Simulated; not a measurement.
**What other settings do to the phonons of BiB (model cell, started as NiAs type)**

Which inputs matter for the phonons of BiB (model cell, started as NiAs type), and which break the run?

Program: an electronic-structure code. Level of theory: DFT PBEsol, scalar-relativistic, plane waves, PAW. Results are calculated unless marked as measured.

The structure was built from a prototype and need not be the compound's stable phase.

## (1) The structure

Symmetry: P6_3/mmc, No. 194, hexagonal system. Conventional cell: a = 3.707 Å, b = 3.707 Å, c = 6.075 Å, α = 90.00°, β = 90.00°, γ = 120.00°. Nearest to B lie 6 Bi at 2.62 Å. Bi has 6 B at 2.62 Å nearest. Farther neighbours are not listed.

## (2) Response at finite wavevector

The cell comes from relaxations at this level that are not shown. The mesh has a single point along some directions, so zone-edge points there are not solved. Linear response on a 2×2×1 q mesh gives force constants as far as a supercell of that size would.

File input.yaml:

```yaml
crystal:
  lattice:
    - [3.7066876533, -3.0001e-06, 0.0]
    - [-1.8533412285, 3.2100871717, 0.0]
    - [0.0, 0.0, 6.0745969964]
  atoms:
    - { symbol: B, position: [0.0, 0.0, 0.0] }
    - { symbol: B, position: [0.0, 0.0, 0.5] }
    - { symbol: Bi, position: [0.3333333333, 0.6666666667, 0.25] }
    - { symbol: Bi, position: [0.6666666667, 0.3333333333, 0.75] }
kpoints:
  mp_grid: { grid: [12, 12, 6] }
hamiltonian:
  xc: pbesol
scf:
  occupations: { method: methfessel_paxton, width: 0.15 }
output:
  eigenvalues: true
phonons:
  method: dfpt
  qmesh: [2, 2, 1]
  temperatures: { t_max: 1000, t_step: 50 }
  qpath:
    path:
      - [[0.0, 0.0, 0.0], [0.5, 0.0, 0.0], [0.33333333, 0.33333333, 0.0], [0.0, 0.0, 0.0], [0.0, 0.0, 0.5], [0.5, 0.0, 0.5], [0.33333333, 0.33333333, 0.5], [0.0, 0.0, 0.5]]
      - [[0.5, 0.0, 0.5], [0.5, 0.0, 0.0]]
      - [[0.33333333, 0.33333333, 0.5], [0.33333333, 0.33333333, 0.0]]
    npoints: 10
```

Command:

```
$ dft run input.yaml --threads 4 --pin off --max-ram 7168MiB --backend cpu --events-out ev --progress --plain --runs-dir out
```

Numbers of over 12 decimals in the logs are rounded to 6 here.

Log:

```text
Engine: dft, aarch64-unknown-linux-gnu
Pseudopotentials: kind: paw
Pseudopotential: B, paw, valence charge 3, recommended cutoff 420 eV (normal), B.paw
Pseudopotential: Bi, paw, valence charge 15, recommended cutoff 420 eV (normal), Bi.paw
Functional definition: PBEsol
  exchange = pbesol_x
  correlation = pbesol_c
Crystal: 4 atoms, lattice volume = 72.280 Å³
Basis set: ecut = 420 eV, 1389 PW (Γ), exchange–correlation on 50×50×96 points (8 copies of the dense FFT grid, shifted against one another)
Bands: 22, of which v1, the nominal top of the filled ones, is band 18 counted from 1 (17 counted from 0)
Symmetry: 24 space group operations
k-points: 76 of 864
Non-local potential: B, projectors of the file, l = 0: 2, l = 1: 2, l = 2: 1
Non-local potential: Bi, projectors of the file, l = 0: 2, l = 1: 2, l = 2: 2, l = 3: 2
PAW form: soft (Blöchl's): semilocal exchange-correlation on the pseudo side does not see the compensation charge
PAW frozen core: B, regenerated for the run's functional, and the local potential with it (the file was generated under x = pbe(κ = 0.804, μ = 0.219515), c = pbe(β = 0.066725))
PAW frozen core: Bi, regenerated for the run's functional, and the local potential with it (the file was generated under x = pbe(κ = 0.804, μ = 0.219515), c = pbe(β = 0.066725))
PAW one-centre angular grid: B, 110 points (default); XC on 64 Gauss nodes
PAW one-centre angular grid: Bi, 590 points (default); XC on 64 Gauss nodes
Initial density: superposition of atomic densities (neutral atoms: chi_scale 0, normalization atom), corrected by the library's trained network
Initial wavefunctions: pseudopotential atomic-orbital guess
Functional: x = pbesol(κ = 0.804, μ = 0.123457), c = pbesol(β = 0.046)
SCF iter   1: F=—  HF=-24784.469082 eV  |F-HF|=—  |Δ(HF+E_count)|=         —  Δρ=4.82e-3  dr2=2.16e-2  ethr=1.77e-3  ⟨swp⟩=5.3  Hψ=7615  notcnv=0
preconditioner: auto → Kerker (q_TF=auto, 2.429 Å⁻¹)  [metal: Δε(μ)=0.029 eV  Ē_g=17.464 eV  σ=0.150 eV  W_gap=0.16  n_scr=22 (ndim 8)  ℏωp=26.2 eV  f_vac=0.000  D(μ)=2.41/eV (n_scr^D=22)]
SCF iter   2: F=—  HF=-24784.463023 eV  |F-HF|=—  |Δ(HF+E_count)|=   6.06e-3  S|Δr|=    0.00e0  Δρ=2.57e-3  dr2=5.69e-3  ethr=6.00e-5  ⟨swp⟩=1.0  Hψ=2283  notcnv=0
SCF iter   3: F=—  HF=-24784.461445 eV  |F-HF|=—  |Δ(HF+E_count)|=   1.58e-3  S|Δr|=    0.00e0  Δρ=4.59e-4  dr2=1.55e-4  ethr=1.58e-5  ⟨swp⟩=2.0  Hψ=2144  notcnv=0
SCF iter   4: F=—  HF=-24784.461410 eV  |F-HF|=—  |Δ(HF+E_count)|=   3.49e-5  S|Δr|=    0.00e0  Δρ=1.75e-4  dr2=2.73e-5  ethr=4.32e-7  ⟨swp⟩=3.0  Hψ=3261  notcnv=0
SCF iter   5: F=—  HF=-24784.461394 eV  |F-HF|=—  |Δ(HF+E_count)|=   1.57e-5  S|Δr|=    0.00e0  Δρ=4.80e-5  dr2=1.44e-6  ethr=7.59e-8  ⟨swp⟩=2.1  Hψ=2313  notcnv=0
SCF iter   6: F=—  HF=-24784.461413 eV  |F-HF|=—  |Δ(HF+E_count)|=   1.90e-5  S|Δr|=    0.00e0  Δρ=9.26e-6  dr2=6.41e-8  ethr=3.99e-9  ⟨swp⟩=2.1  Hψ=2891  notcnv=0
SCF iter   7: F=—  HF=-24784.461413 eV  |F-HF|=—  |Δ(HF+E_count)|=   1.34e-8  S|Δr|=    0.00e0  Δρ=2.38e-6  dr2=3.89e-9  ethr=1.78e-10  ⟨swp⟩=2.1  Hψ=2071  notcnv=0
SCF iter   8: F=—  HF=-24784.461413 eV  |F-HF|=—  |Δ(HF+E_count)|=  5.93e-10  S|Δr|=    0.00e0  Δρ=4.42e-7  dr2=1.39e-10  ethr=1.08e-11  ⟨swp⟩=2.3  Hψ=2496  notcnv=0
SCF iter   9: F=-24784.461413 eV  HF=-24784.461413 eV  |F-HF|=7.28e-12  |Δ(HF+E_count)|=  1.82e-11  S|Δr|=    0.00e0  Δρ=1.13e-7  dr2=6.55e-12  ethr=1.00e-12  ⟨swp⟩=6.6  Hψ=8492  notcnv=0
SCF 1 converged in 9 iterations: F = -24784.461413 eV  dr2 = 6.55e-12
  greatest PAW one-centre occupation: 0.988 electrons in one spin orbital (limit 2), on the Bi atom at site 3 (counted from 0), in its partial waves of l = 2
phonons: the bands overlap, so this run is a metal and interpolates without the dipole-dipole term. If the crystal is really an insulator or semiconductor, its LO-TO splitting is missing
NSCF: frozen V_eff on 76 k-points
WARN: eigensolver did not converge in 10 slots of this pass, the one above among them; of largest residual over every band (k=26): 1 band(s) unlocked (lowest unlocked band 21, counted from 0; max residual 8.40e-3 eV among the unlocked bands, 8.40e-3 eV over every band); of lowest unlocked band (k=8): band 21
NSCF: frozen V_eff on 436 k-points
DFPT response loops at q = (0, 0, 0) (fractional): preconditioner auto → Kerker (q_TF=auto, 2.429 Å⁻¹) (partly filled bands, converged f_vac=0.000); β = 1.00, the filter's whole step (`scf.mixing.beta` (0.50) is not read by the response loops under this deck's `scf.mixing.preconditioner`; to damp them name `kerker` or `kerker_dos`, under which they read `scf.mixing.beta`, and type it under 1.00, their step now; both keys bind the ground state too); Broyden in place of MSR1
NSCF: frozen V_eff on 872 k-points
DFPT response loops at q = (0, -0.5, 0) (fractional): mixed as the last ones told, above
SCF converged after 9 iterations
Stability not checked: this state was not tested for a lower state beside it, because cold or Methfessel-Paxton smearing, or corrected tetrahedra, fill the levels in a way that the test cannot read (fill_not_monotonic; see scf.lower_state_search)
Free energy (F): -24784.461413 eV
Harris-Foulkes:  -24784.461413 eV  (|F-HF|=7.28e-12)
Internal energy: -24784.458478 eV  (E = F + TS)
E sigma→0 (E₀):  -24784.460679 eV
Entropy (-TS):   -0.002936 eV (-0.734 meV/atom)
Fermi energy:    12.311273 eV
--- Per-component energies (eV) ---
  E_band       = -107.411806
  E_kinetic    = 689.581405
  E_local      = -2758.424835  (includes V_loc(G=0)·N_el)
  E_nonlocal   = 1153.295427
  E_hartree    = 875.216084
  E_xc         = -360.988472
  E_vxc        = -360.178369  (∫ρ·V_xc dr)
  E_paw        = -21171.587211  (= ΣΔE_a)
  E_vpaw       = -582.116772  (= ΣTr[D̂ρ^β])
  E_aug_tail   = -0.000918  (compensation charges beyond the density's cutoff)
  E_ewald      = -3211.758884
  E_core_change = 0.208926  (= ΣΔE_core)
  E_smearing   = -0.002936  (= −TS)
  E_closure    = -0.000000  (closes the sum)
  Σ components = -24784.461413   (vs F -24784.461413, Δ=0.00e0)
--- Band table (eV; the first three rows and the last of 76) ---
  k-point 0: bands = [... 14 lower, 11.7944, 11.7944, 12.6824, 13.7433, 13.7433, 13.9934, 13.9934, 14.2670]
  k-point 1: bands = [... 14 lower, 11.8574, 11.8574, 12.8942, 13.2672, 13.2672, 14.1394, 14.5415, 14.5415]
  k-point 2: bands = [... 14 lower, 12.0449, 12.0449, 12.7639, 12.7639, 13.1717, 13.8350, 15.2718, 15.2718]
  k-point 75: bands = [... 14 lower, 6.7665, 6.7665, 11.7017, 11.7017, 13.3269, 13.3269, 13.9594, 13.9594]
--- Phonons (Γ-DFPT): 4 representative perturbations + reference (Σ response iterations 12) ---
  ASR residual: 1.398e-4 → 0.000e0 eV/Å²; symmetrization residual: 1.690e-6 eV/Å²
  ASR residual per site (eV/Å²): 1.58e-5 1.58e-5 1.40e-4 1.40e-4
  Γ frequencies (cm⁻¹): 0.00 0.00 0.00 75.10 75.10 87.54 114.21 191.67 191.67 267.14 267.14 305.27
--- Phonons (arbitrary-q DFPT): 2 irreducible q on the 2×2×1 mesh ---
  q = [0.0000, 0.0000, 0.0000] (star 1, of the zone-centre solve; hermiticity 5.68e-7, symmetrization 1.02e-7): -0.00 -0.00 0.00 75.10 75.10 87.54 114.21 191.67 191.67 267.14 267.14 305.27
  q = [0.0000, -0.5000, 0.0000] (star 3, 6 solved perturbations in 1878 linear systems a pass and spin channel, the states on 436 of 864 k-point pairs; hermiticity 1.09e-7, symmetrization 4.95e-8): 65.02 68.11 69.63 75.18 75.22 115.10 170.70 249.56 250.44 272.22 309.08 365.21
  sum rule: each row above includes the acoustic sum rule's correction from the zone centre's row sums; it moved no ω² by more than (0.63 cm⁻¹)²
  mesh force constants: q→R imaginary residual 1.22e-17; ASR residual 1.398e-4 → 0.000e0 eV/Å²; symmetrization residual 4.441e-15 eV/Å²
  interpolated dispersion: 93 rows × 12 modes
  density of states and harmonic sums: on the 20×20×10 q-mesh, interpolated from the force constants of a 2×2×1 supercell (no non-analytic term)
  largest difference from the sums on the solved wave vectors: F 1.64e-1 eV, S 2.28e-4 and C_V 6.46e-5 eV/K
  zero-point energy: 0.124568 eV/cell   skipped modes (ω ≤ 0): 3   left out of the sums: 6.25e-5 of the cell's modes: C_V's classical limit lies that fraction below 3 k_B per atom; for a crystal, a wire or a layer, F and S can be off by more, and a phonons.interpolated_qmesh denser along its periods is the remedy for the sampling
```

Elapsed: 2.4 min, on 4 threads of Arm Neoverse V2, shared host; peak memory 2.1 GiB; 9.2 min of CPU time.

This step gave:

```yaml
volume_per_atom: 18.07 Å³
gap_on_the_k_mesh: 0 eV
sum_rule_residual_before_enforcement: 1.40e-4 eV/Å²
point_group: 6/mmm
highest_optical_mode_at_the_zone_centre_no_lo_to_term: 305.3 cm⁻¹
lowest_optical_zone_centre_mode: 75.1 cm⁻¹
lowest_mode_on_the_q_mesh_acoustic_modes_at_gamma_apart: 65.02 cm⁻¹
highest_frequency_at_a_solved_wavevector_no_lo_to_term_at_gamma: 365.2 cm⁻¹
```

Frequencies (cm⁻¹) solved at each irreducible wavevector; negative means imaginary. Frequencies by wavevector, by row:

```
q in reciprocal lattice units  star  mode 1  mode 2  mode 3  mode 4  mode 10  mode 11  mode 12
                        0 0 0     1       0       0       0    75.1    267.1    267.1    305.3
                     0 -0.5 0     3      65    68.1    69.6    75.2    272.2    309.1    365.2
```

Symmetry leaves 2 wavevectors to solve. The lowest mode among them, the acoustic zeros apart, lies at q = (0, -0.5, 0) and is real, 65.0 cm⁻¹.

## (3) Test: spin polarisation on

The change under test: spin polarisation on. A non-magnetic cell should fall back to the same result. Against the base run the input also has no q mesh and Gaussian smearing of 0.05 eV.

File input.yaml:

```yaml
crystal:
  lattice:
    - [3.7066876533, -3.0001e-06, 0.0]
    - [-1.8533412285, 3.2100871717, 0.0]
    - [0.0, 0.0, 6.0745969964]
  atoms:
    - { symbol: B, position: [0.0, 0.0, 0.0], spin: 1.0 }
    - { symbol: B, position: [0.0, 0.0, 0.5] }
    - { symbol: Bi, position: [0.3333333333, 0.6666666667, 0.25] }
    - { symbol: Bi, position: [0.6666666667, 0.3333333333, 0.75] }
kpoints:
  mp_grid: { grid: [12, 12, 6] }
hamiltonian:
  xc: pbesol
scf:
  occupations: { method: gaussian, width: 0.05 }
output:
  eigenvalues: true
  populations: true
magnetization:
  spin_polarized: true
phonons:
  method: dfpt
```

Log:

```text
[...]
Crystal: 4 atoms, lattice volume = 72.280 Å³
Basis set: ecut = 420 eV, 1389 PW (Γ), exchange–correlation on 50×50×90 points (8 copies of the dense FFT grid, shifted against one another)
Bands: 23, of which v1, the nominal top of the filled ones, is band 18 counted from 1 (17 counted from 0)
Symmetry: 12 space group operations
[...]
k-points: 100 of 864
[...]
Starting moments: Σ|m| = 1 μB on 1 of 4 sites
[...]
SCF 1 converged in 16 iterations: F = -24784.461687 eV  dr2 = 3.01e-12
[...]
Basis set: ecut = 420 eV, 1389 PW (Γ), exchange–correlation on 50×50×96 points (8 copies of the dense FFT grid, shifted against one another)
Bands: 22, of which v1, the nominal top of the filled ones, is band 18 counted from 1 (17 counted from 0)
Symmetry: 24 space group operations
k-points: 242 of 864 (irreducible under 2 space group operations, time reversal used)
[...]
Stability of the state it starts from, as read at its close in the collinear treatment: not read negative (Ritz values of 1 − χ₀K, real part plus size of imaginary part, from 0.45 to 0.51, by its mixing steps under the symmetry group of the SCF that read it); its run was given moments
iter 1 solved again at ethr=1.38e-7 eV; its pass at ethr=3.10e-3 eV (dr2=4.97e-5 eV) is discarded
SCF iter   1: F=—  HF=-24784.461682 eV  |F-HF|=—  |Δ(HF+E_count)|=         —  Δρ=3.79e-7 (↑3.79e-7 ↓3.79e-7)  dr2=3.20e-10  dr2_m=0.00e0  M=0.000 μB ∫|m|=0.000 μB  β_m=0.30  ethr=1.38e-7  ⟨swp⟩=3.5  Hψ=41405  notcnv=0
eigensolver tolerance schedule: the retry pair's looser diagonalisation over-reported the residual by 155538.34 of it (diagonalisation noise at an unbounded share of the residual, at the tolerance the schedule requests for it); recorded, not acted on — ethr = c·dr2/N_el stays at c = 1.0e-1
[...]
spin=Collinear: Kerker preconditioning applied to the charge; magnetization (m = ρ↑ − ρ↓) channel mixes plain (no charge-response kernel on spin).
SCF iter   2: F=—  HF=-24784.461687 eV  |F-HF|=—  |Δ(HF+E_count)|=   4.45e-6  Δρ=1.12e-7 (↑1.12e-7 ↓1.12e-7)  dr2=3.41e-11  dr2_m=0.00e0  M=0.000 μB ∫|m|=0.000 μB  β_m=0.27  ethr=1.00e-12  ⟨swp⟩=4.1  Hψ=15781  notcnv=0
[...]
SCF iter   4: F=-24784.461687 eV  HF=-24784.461687 eV  |F-HF|=1.09e-11  |Δ(HF+E_count)|=  1.09e-10  Δρ=1.60e-8 (↑1.60e-8 ↓1.60e-8)  dr2=8.04e-13  dr2_m=0.00e0  M=0.000 μB ∫|m|=0.000 μB  ethr=1.00e-12  ⟨swp⟩=4.4  Hψ=22393  notcnv=0
SCF 2 converged in 4 iterations: F = -24784.461687 eV  dr2 = 8.04e-13
DFPT response loops at Γ: preconditioner auto → Kerker (q_TF=auto, 2.429 Å⁻¹) (partly filled bands, converged f_vac=0.000); β = 1.00, the filter's whole step (`scf.mixing.beta` (0.30) is not read by the response loops under this deck's `scf.mixing.preconditioner`; to damp them name `kerker` or `kerker_dos`, under which they read `scf.mixing.beta`, and type it under 1.00, their step now; both keys bind the ground state too); Broyden in place of MSR1
SCF converged after 4 iterations
Magnetization: 0.0000 μB (18.0000 up, 18.0000 down)
Absolute magnetization: 0.0000 μB (∫|ρ↑−ρ↓|)
[...]
Per-site moments (μB) at R_I (Å): [(0.0, 1.082460), (0.0, 1.082460), (0.0, 1.082460), (0.0, 1.082460)]
Free energy (F): -24784.461687 eV
[...]
Internal energy: -24784.458160 eV  (E = F + TS)
E sigma→0 (E₀):  -24784.459924 eV
Entropy (-TS):   -0.003526 eV (-0.882 meV/atom)
Fermi energy:    12.315327 eV
[...]
--- Band table (eV; the first three rows and the last of 484) ---
  k-point 0 ↑: bands = [... 14 lower, 11.7941, 11.7941, 12.6821, 13.7430, 13.7430, 13.9934, 13.9934, 14.2664]
  k-point 1 ↑: bands = [... 14 lower, 11.8572, 11.8572, 12.8938, 13.2670, 13.2670, 14.1388, 14.5415, 14.5415]
  k-point 2 ↑: bands = [... 14 lower, 12.0446, 12.0446, 12.7637, 12.7637, 13.1712, 13.8345, 15.2718, 15.2718]
  k-point 241 ↓: bands = [... 14 lower, 7.6626, 7.6626, 10.8449, 10.8449, 13.6320, 13.6320, 14.8666, 14.8666]
--- Phonons (Γ-DFPT): 4 representative perturbations + reference, on 242 of 864 k-points (Σ response iterations 12) ---
  k mesh reduced under 2 symmetry operations, with k and −k counted as one. Each operation leaves every solved perturbation unchanged. A smaller set is not used because it would not reduce the number of displacements times k-points to solve
  ASR residual: 2.720e-5 → 0.000e0 eV/Å²; symmetrization residual: 7.958e-5 eV/Å²
  ASR residual per site (eV/Å²): 2.72e-5 2.72e-5 1.08e-5 1.08e-5
[...]
non-analytic LO–TO correction: not included (Born effective charges unavailable; polar crystals: no LO–TO splitting at Γ)
--- Löwdin populations: 4 sites ---
  site symbol       q [e]    m [muB]
     0      B      3.6674     0.0000
     1      B      3.6674     0.0000
     2     Bi     14.2779     0.0000
     3     Bi     14.2779     0.0000
  spilling = 0.003039 (of n_electrons = 36.000000)
```

The job ended after 1.8 min (4 threads; peak memory 2.4 GiB).

Numbers from this step:

- sum-rule residual before enforcement: 2.72e-5 eV/Å²
- highest optical mode at the zone centre (no LO-TO term): 304.2 cm⁻¹
- lowest optical zone-centre mode: 75.37 cm⁻¹

Patterns of degenerate modes are one choice out of their space. Modes at Γ, with each element's share of the kinetic energy:

```
mode  frequency (cm⁻¹)  symmetry  B %  Bi %
   1               0.0  acoustic    5    95
   2               0.0  acoustic    5    95
   3               0.0  acoustic    5    95
   4              75.4       E2g    0   100
   5              75.4       E2g    0   100
   6              88.1       A2u   95     5
   7             112.1       B1g    0   100
   8             191.9       E2u  100     0
   9             191.9       E2u  100     0
  10             267.5       E1u   95     5
  11             267.5       E1u   95     5
  12             304.2       B2u  100     0
```

Displacements in mode 5 (75.4 cm⁻¹), the largest set to 1:
```
B1   0.00  0.00  0.00
B2   0.00  0.00  0.00
Bi3  1.00 -0.05  0.00
Bi4 -1.00  0.05  0.00
```

Displacements in mode 12 (304.2 cm⁻¹), the largest set to 1:
```
B1   0.00  0.00  1.00
B2   0.00  0.00 -1.00
Bi3  0.00  0.00  0.00
Bi4  0.00  0.00  0.00
```

With spin polarisation on the modes at Γ move by up to 2.1 cm⁻¹.

(Continued in part 2 of 2.)

[Logs are printed without paths, hosts, clocks, repeated set-up lines and the standing remarks that a program may print on its own settings, such as how far it seeks lower states.]

[Hosts, paths, dates, database ids (printed as entryN), source tags and the programs' standing remarks are cut or masked in the printed files.]
